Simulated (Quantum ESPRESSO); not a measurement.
## GaP: band edges, effective masses and transport

Wanted: the gap, valleys, effective masses and constant-relaxation-time transport of GaP.

Program: Quantum ESPRESSO 7.5. Level of theory: DFT PBEsol, scalar-relativistic, plane waves, GBRV ultrasoft pseudopotentials. Results are calculated unless marked as measured.

Report form: the programs' logs are mostly left out.

### Step 1. The starting structure

Symmetry: F-43m, No. 216, cubic system. The conventional cell has a = 5.451 Å, b = 5.451 Å, c = 5.451 Å, α = 90.00°, β = 90.00°, γ = 90.00°. Nearest to Ga lie 4 P at 2.36 Å. Nearest to P lie 4 Ga at 2.36 Å. Farther neighbours are not listed.

### Step 2. A first look on a coarse mesh

A cheap first run: it tells metal from semiconductor and sets the mesh and the occupations of what follows.

probe.in reads:

```
&CONTROL
  calculation = 'scf'
  prefix      = 'x'
  outdir      = './tmp'
  pseudo_dir  = './pseudo'
  tprnfor     = .true.
  tstress     = .true.
  verbosity   = 'high'
/
&SYSTEM
  ibrav       = 0
  nat         = 2
  ntyp        = 2
  ecutwfc     = 45.0
  ecutrho     = 270.0
  occupations = 'smearing'
  smearing    = 'gaussian'
  degauss     = 0.01
/
&ELECTRONS
  conv_thr         = 1.0d-07
  mixing_beta      = 0.7
  electron_maxstep = 100
/
ATOMIC_SPECIES
 Ga     69.7230  Ga.upf
 P      30.9738  P.upf
CELL_PARAMETERS angstrom
     0.000000000    2.725500000    2.725500000
     2.725500000    0.000000000    2.725500000
     2.725500000    2.725500000    0.000000000
ATOMIC_POSITIONS crystal
 Ga     0.000000000   0.000000000   0.000000000
 P      0.250000000   0.250000000   0.250000000
K_POINTS automatic
 6 6 6 0 0 0
```

Run with:

```sh
> OMP_NUM_THREADS=1 mpirun -n 4 pw.x -nk 4 -in probe.in > probe.out
```

Elapsed: 3.2 s, on 4 MPI ranks of Arm Neoverse V1, shared host; peak memory 0.08 GiB.

This step gave:

* free energy: -5857.6580 eV
* energy per atom: -2928.8290 eV
* volume per atom: 20.25 Å³
* pressure: -1.418 GPa
* gap on the ground-state mesh: 1.514 eV

The cell starts stretched (-1.4 GPa), and the mesh shows a gap of 1.51 eV.

### Step 3. Relaxation

Gaps and masses hang on the geometry, which is therefore relaxed at this level first.

relax.in reads:

```
&CONTROL
  calculation   = 'vc-relax'
  prefix        = 'x'
  outdir        = './tmp'
  pseudo_dir    = './pseudo'
  tprnfor       = .true.
  tstress       = .true.
  forc_conv_thr = 2.0d-05
  etot_conv_thr = 1.0d-07
  nstep         = 40
/
&SYSTEM
  ibrav       = 0
  nat         = 2
  ntyp        = 2
  ecutwfc     = 45.0
  ecutrho     = 270.0
  occupations = 'fixed'
  nbnd        = 14
/
&ELECTRONS
  conv_thr         = 1.0d-11
  mixing_beta      = 0.7
  electron_maxstep = 100
/
&IONS
/
&CELL
  press_conv_thr = 0.1
/
ATOMIC_SPECIES
 Ga     69.7230  Ga.upf
 P      30.9738  P.upf
CELL_PARAMETERS angstrom
     0.000000000    2.725500000    2.725500000
     2.725500000    0.000000000    2.725500000
     2.725500000    2.725500000    0.000000000
ATOMIC_POSITIONS crystal
 Ga     0.000000000   0.000000000   0.000000000
 P      0.250000000   0.250000000   0.250000000
K_POINTS automatic
 8 8 8 0 0 0
```

Run with:

```sh
> OMP_NUM_THREADS=1 mpirun -n 4 pw.x -nk 4 -in relax.in > relax.out
```

Elapsed: 18 s, on 4 MPI ranks; peak memory 0.08 GiB.

Step by step:

```
step  energy less that of the first step (eV)  largest force (eV/Å)  volume (Å³)
   1                                   0.0000                0.0000        40.49
   2                                  -0.0010                0.0000        40.28
   3                                  -0.0015                0.0000        40.01
   4                                  -0.0015                0.0000        40.02
   5                                   0.0001                0.0000        40.02
```

| conventional cell, symmetrised | before | after | change |
| --- | --- | --- | --- |
| a (Å) | 5.451 | 5.430 | -0.4 % |
| b (Å) | 5.451 | 5.430 | -0.4 % |
| c (Å) | 5.451 | 5.430 | -0.4 % |
| volume (Å³/atom) | 20.25 | 20.01 | -1.2 % |

Final coordinates:

```xyz
2
Lattice="0.0000 2.7149 2.7149 2.7149 0.0000 2.7149 2.7149 2.7149 0.0000" Properties=species:S:1:pos:R:3 pbc="T T T"
Ga    0.0000    0.0000    0.0000
P     1.3574    1.3574    1.3574
```

Numbers from this step:

```yaml
free_energy: -5857.6730 eV
energy_per_atom: -2928.8365 eV
volume_per_atom: 20.01 Å³
pressure: -0.02200 GPa
gap_on_the_ground_state_mesh: 1.494 eV
```

The cell shrank by 1.2 % in volume.

### Step 4. Ground state

The self-consistent density of the unstrained cell, on which its band runs build.

scf.in reads:

```
&CONTROL
  calculation = 'scf'
  prefix      = 'x'
  outdir      = './tmp'
  pseudo_dir  = './pseudo'
  tprnfor     = .true.
  tstress     = .true.
/
&SYSTEM
  ibrav       = 0
  nat         = 2
  ntyp        = 2
  ecutwfc     = 45.0
  ecutrho     = 270.0
  occupations = 'fixed'
  nbnd        = 14
/
&ELECTRONS
  conv_thr         = 1.0d-12
  mixing_beta      = 0.7
  electron_maxstep = 100
/
ATOMIC_SPECIES
 Ga     69.7230  Ga.upf
 P      30.9738  P.upf
CELL_PARAMETERS angstrom
     0.000000000    2.714873255    2.714873255
     2.714873255    0.000000000    2.714873255
     2.714873255    2.714873255    0.000000000
ATOMIC_POSITIONS crystal
 Ga     0.000000000   0.000000000   0.000000000
 P      0.250000000   0.250000000   0.250000000
K_POINTS automatic
 8 8 8 0 0 0
```

Run with:

```sh
> OMP_NUM_THREADS=1 mpirun -n 4 pw.x -nk 4 -in scf.in > scf.out
```

Wall time 6.6 s (4 MPI ranks); peak memory 0.08 GiB.

This step gave:

```yaml
pressure: -0.021 GPa
```

At this level the gap is 1.49 eV on the k-mesh of the self-consistent run, which can miss the band edges.

### Step 5. Bands over the whole zone

Transport needs the bands over the whole zone. They are solved at fixed density on 18×18×18 points, with empty bands.

nscf.in reads:

```
&CONTROL
  verbosity = 'high'
  calculation = 'nscf'
  prefix      = 'x'
  outdir      = './tmp'
  pseudo_dir  = './pseudo'
/
&SYSTEM
  nbnd = 20
  ibrav       = 0
  nat         = 2
  ntyp        = 2
  ecutwfc     = 45.0
  ecutrho     = 270.0
  occupations = 'fixed'
/
&ELECTRONS
  diago_full_acc = .true.
  diago_thr_init = 1.0d-9
  conv_thr         = 1.0d-12
  mixing_beta      = 0.7
  electron_maxstep = 100
/
ATOMIC_SPECIES
 Ga     69.7230  Ga.upf
 P      30.9738  P.upf
CELL_PARAMETERS angstrom
     0.000000000    2.714873255    2.714873255
     2.714873255    0.000000000    2.714873255
     2.714873255    2.714873255    0.000000000
ATOMIC_POSITIONS crystal
 Ga     0.000000000   0.000000000   0.000000000
 P      0.250000000   0.250000000   0.250000000
K_POINTS automatic
 18 18 18 0 0 0
```

Run with:

```sh
> OMP_NUM_THREADS=1 mpirun -n 4 pw.x -nk 4 -in nscf.in > nscf.out
```

It took 18 s on 4 MPI ranks; peak memory 0.08 GiB.

This step gave:

| Quantity | Value |
| --- | --- |
| gap on the band mesh | 1.451 eV |

### Step 6. Bands along a path

The levels are followed along a path through the zone.

A path through the symmetry points, for the eye.

bands.in, as its differences from nscf.in of step 5:

```diff
@@ -2,3 +2,3 @@
   verbosity = 'high'
-  calculation = 'nscf'
+  calculation = 'bands'
   prefix      = 'x'
@@ -33,3 +33,12 @@
  P      0.250000000   0.250000000   0.250000000
-K_POINTS automatic
- 18 18 18 0 0 0
+K_POINTS crystal
+ 50
+   0.000000000  0.000000000  0.000000000 1
+  -0.062500000 -0.062500000  0.000000000 1
+  -0.125000000 -0.125000000  0.000000000 1
+  -0.187500000 -0.187500000  0.000000000 1
+  -0.250000000 -0.250000000  0.000000000 1
+  -0.312500000 -0.312500000  0.000000000 1
+  -0.375000000 -0.375000000  0.000000000 1
+  -0.437500000 -0.437500000  0.000000000 1
+      [... 42 more points cut here ...]
```

Run with:

```sh
> OMP_NUM_THREADS=1 mpirun -n 4 pw.x -nk 4 -in bands.in > bands.out
```

Wall time 5.2 s (4 MPI ranks); peak memory 0.09 GiB; 20 s of CPU time.

The electronic bands at the labelled points (eV, zero at the Fermi or highest occupied level of the dense run; v1 is the highest filled band, c1 the lowest empty one):

```csv
point,v3,v2,v1,c1,c2,c3,c4
Γ,0.00,0.00,0.00,1.83,3.82,3.82,3.82
halfway,-3.71,-1.73,-1.73,2.07,3.65,6.73,6.73
X,-6.86,-2.75,-2.75,1.49,1.70,10.62,10.62
halfway,-6.80,-3.33,-2.64,1.71,2.65,9.51,9.68
U,-6.64,-4.05,-2.31,2.06,4.74,8.21,8.22
jump to K,-6.64,-4.05,-2.31,2.06,4.74,8.21,8.22
halfway,-4.29,-2.52,-0.68,3.27,4.91,4.95,5.79
Γ,0.00,0.00,0.00,1.83,3.82,3.82,3.82
halfway,-3.94,-0.68,-0.68,2.11,4.69,4.69,6.31
L,-6.76,-1.15,-1.15,1.62,4.64,4.64,8.11
halfway,-6.53,-3.28,-1.99,3.42,4.18,6.43,7.84
W,-6.64,-3.68,-3.53,4.60,4.87,6.02,6.05
halfway,-6.76,-3.25,-3.18,2.64,2.86,8.46,8.56
X,-6.86,-2.75,-2.75,1.49,1.70,10.62,10.62
```

The path shows an indirect gap of 1.45 eV (valence top at Γ, conduction bottom between Γ and X). The least direct gap is 1.83 eV.

### Step 7. Search between mesh points

An extremum need not lie on a mesh point. Small steps around each candidate give slope and curvature, and a Newton step moves towards the true extremum.

Changes to bands.in since step 6:

```diff
@@ -34,11 +34,21 @@
 K_POINTS crystal
- 50
-   0.000000000  0.000000000  0.000000000 1
-  -0.062500000 -0.062500000  0.000000000 1
-  -0.125000000 -0.125000000  0.000000000 1
-  -0.187500000 -0.187500000  0.000000000 1
-  -0.250000000 -0.250000000  0.000000000 1
-  -0.312500000 -0.312500000  0.000000000 1
-  -0.375000000 -0.375000000  0.000000000 1
-  -0.437500000 -0.437500000  0.000000000 1
-      [... 42 more points cut here ...]
+ 19
+   0.000000000  0.444444444  0.444444444 1
+   0.000000000  0.468500706  0.468500706 1
+   0.024056261  0.444444444  0.468500706 1
+   0.024056261  0.468500706  0.444444444 1
+   0.017010345  0.461454790  0.478465135 1
+  -0.017010345  0.461454790  0.444444444 1
+   0.017010345  0.478465135  0.461454790 1
+  -0.017010345  0.444444444  0.461454790 1
+   0.034020691  0.461454790  0.461454790 1
+   0.000000000  0.427434099  0.461454790 1
+   0.000000000  0.420388183  0.420388183 1
+  -0.024056261  0.444444444  0.420388183 1
+  -0.024056261  0.420388183  0.444444444 1
+  -0.017010345  0.427434099  0.410423754 1
+   0.017010345  0.427434099  0.444444444 1
+  -0.017010345  0.410423754  0.427434099 1
+   0.017010345  0.444444444  0.427434099 1
+  -0.034020691  0.427434099  0.427434099 1
+   0.000000000  0.461454790  0.427434099 1
```

Elapsed: 2.5 s, on 4 MPI ranks; peak memory 0.09 GiB.

### Step 8. Search between mesh points

bands.in reads:

```
&CONTROL
  verbosity = 'high'
  calculation = 'bands'
  prefix      = 'x'
  outdir      = './tmp'
  pseudo_dir  = './pseudo'
/
&SYSTEM
  nbnd = 20
  ibrav       = 0
  nat         = 2
  ntyp        = 2
  ecutwfc     = 45.0
  ecutrho     = 270.0
  occupations = 'fixed'
/
&ELECTRONS
  diago_full_acc = .true.
  diago_thr_init = 1.0d-9
  conv_thr         = 1.0d-12
  mixing_beta      = 0.7
  electron_maxstep = 100
/
ATOMIC_SPECIES
 Ga     69.7230  Ga.upf
 P      30.9738  P.upf
CELL_PARAMETERS angstrom
     0.000000000    2.714873255    2.714873255
     2.714873255    0.000000000    2.714873255
     2.714873255    2.714873255    0.000000000
ATOMIC_POSITIONS crystal
 Ga     0.000000000   0.000000000   0.000000000
 P      0.250000000   0.250000000   0.250000000
K_POINTS crystal
 19
   0.000000000  0.430930294  0.430930294 1
   0.000000000  0.438949048  0.438949048 1
   0.008018754  0.430930294  0.438949048 1
   0.008018754  0.438949048  0.430930294 1
   0.005670115  0.436600409  0.442270524 1
  -0.005670115  0.436600409  0.430930294 1
   0.005670115  0.442270524  0.436600409 1
  -0.005670115  0.430930294  0.436600409 1
   0.011340230  0.436600409  0.436600409 1
   0.000000000  0.425260179  0.436600409 1
   0.000000000  0.422911540  0.422911540 1
  -0.008018754  0.430930294  0.422911540 1
  -0.008018754  0.422911540  0.430930294 1
  -0.005670115  0.425260179  0.419590063 1
   0.005670115  0.425260179  0.430930294 1
  -0.005670115  0.419590063  0.425260179 1
   0.005670115  0.430930294  0.425260179 1
  -0.011340230  0.425260179  0.425260179 1
   0.000000000  0.436600409  0.425260179 1
```

Run time: 2.4 s. Hardware: 4 MPI ranks; peak memory 0.09 GiB.

### Step 9. Curvature at the band edges

The curvature is taken from levels at small steps around each extremum, in 13 directions and at two step lengths.

bands.in reads:

```
&CONTROL
  verbosity = 'high'
  calculation = 'bands'
  prefix      = 'x'
  outdir      = './tmp'
  pseudo_dir  = './pseudo'
/
&SYSTEM
  nbnd = 20
  ibrav       = 0
  nat         = 2
  ntyp        = 2
  ecutwfc     = 45.0
  ecutrho     = 270.0
  occupations = 'fixed'
/
&ELECTRONS
  diago_full_acc = .true.
  diago_thr_init = 1.0d-9
  conv_thr         = 1.0d-12
  mixing_beta      = 0.7
  electron_maxstep = 100
/
ATOMIC_SPECIES
 Ga     69.7230  Ga.upf
 P      30.9738  P.upf
CELL_PARAMETERS angstrom
     0.000000000    2.714873255    2.714873255
     2.714873255    0.000000000    2.714873255
     2.714873255    2.714873255    0.000000000
ATOMIC_POSITIONS crystal
 Ga     0.000000000   0.000000000   0.000000000
 P      0.250000000   0.250000000   0.250000000
K_POINTS crystal
 212
   0.000000000  0.429787773  0.429787773 1
   0.000000000  0.447071193  0.447071193 1
   0.017283420  0.429787773  0.447071193 1
   0.017283420  0.447071193  0.429787773 1
   0.012221223  0.442008996  0.454230220 1
  -0.012221223  0.442008996  0.429787773 1
   0.012221223  0.454230220  0.442008996 1
  -0.012221223  0.429787773  0.442008996 1
      [... 204 more points cut here ...]
```

Elapsed: 18 s, on 4 MPI ranks; peak memory 0.09 GiB.

Numbers from this step:

```yaml
gap: 1.447 eV
least_direct_gap_at_the_extrema: 1.835 eV
```

Principal masses from central differences at 0.008 and 0.03 1/Å; none where several bands meet, where no mass tensor could be fitted or where the gap at the point is too small for a parabola; 0.04 and 0.08 1/Å away from Γ, extrapolated to zero step, since the plane-wave count jumps with k. Band extrema:

| band | point | k1 | k2 | k3 | valleys in the zone | degeneracy | E - E_VBM (eV) | direct gap there (eV) | m1 (m_e) | m2 (m_e) | m3 (m_e) | DOS mass of one valley (m_e) | conductivity mass (m_e) | non-parabolicity (1/eV) |
| --- | --- | --- | --- | --- | --- | --- | --- | --- | --- | --- | --- | --- | --- | --- |
| conduction | Γ-X 0.86 | 0 | 0.4298 | 0.4298 | 6 | 1 | 1.447 | 4.112 | 0.224 | 0.224 | 1.11 | 0.382 | 0.305 | - |
| conduction | L | 0 | 0 | -0.5 | 4 | 1 | 1.617 | 2.761 | 0.132 | 0.132 | 1.8 | 0.316 | 0.192 | - |
| conduction | Γ | 0 | 0 | 0 | 1 | 1 | 1.835 | 1.835 | 0.113 | 0.113 | 0.113 | 0.113 | 0.113 | 0.8 |
| valence | Γ | 0 | 0 | 0 | 1 | 3 | 0 | 1.835 | - | - | - | - | - | - |

Cartesian directions of the cell. Directional masses, by row:

```csv
band,point,branch from the edge,offset from the edge (eV),m along 100 (m_e),m along 010 (m_e),m along 001 (m_e),m along 110 (m_e),m along 101 (m_e),m along 011 (m_e),m along 111 (m_e)
conduction,Γ-X 0.86,1,0,1.11,0.224,0.224,0.373,0.373,0.225,0.305
conduction,L,1,0,0.191,0.191,0.191,0.346,0.132,0.132,0.148
conduction,Γ,1,0,0.112,0.112,0.112,0.113,0.113,0.113,0.113
valence,Γ,1,0,0.368,0.368,0.368,2.72,2.72,2.72,0.87
valence,Γ,2,0,0.368,0.368,0.368,0.368,0.368,0.368,0.87
valence,Γ,3,0,0.109,0.109,0.109,0.0869,0.0869,0.0869,0.0814
```

Band alignment, in eV, zero at the valence-band maximum:

```csv
,energy (eV)
conduction Γ-X 0.86,1.45
conduction L,1.62
conduction Γ,1.83
valence Γ,0.00
valence Γ,0.00
valence Γ,0.00
```

The refined gap is 1.447 eV, 47 meV under the value on the ground-state mesh, which misses an extremum. The valence top is threefold here, which spin–orbit coupling would split.

(Continued in part 2 of 2.)

[Launcher and loader lines and one remark on files are left out of these logs.]

[Logs are printed without paths, hosts, clocks, repeated set-up lines and the standing remarks that a program may print on its own settings, such as how far it seeks lower states.]

[Hosts, paths, dates, database ids (printed as entryN), source tags and the programs' standing remarks are cut or masked in the printed files.]
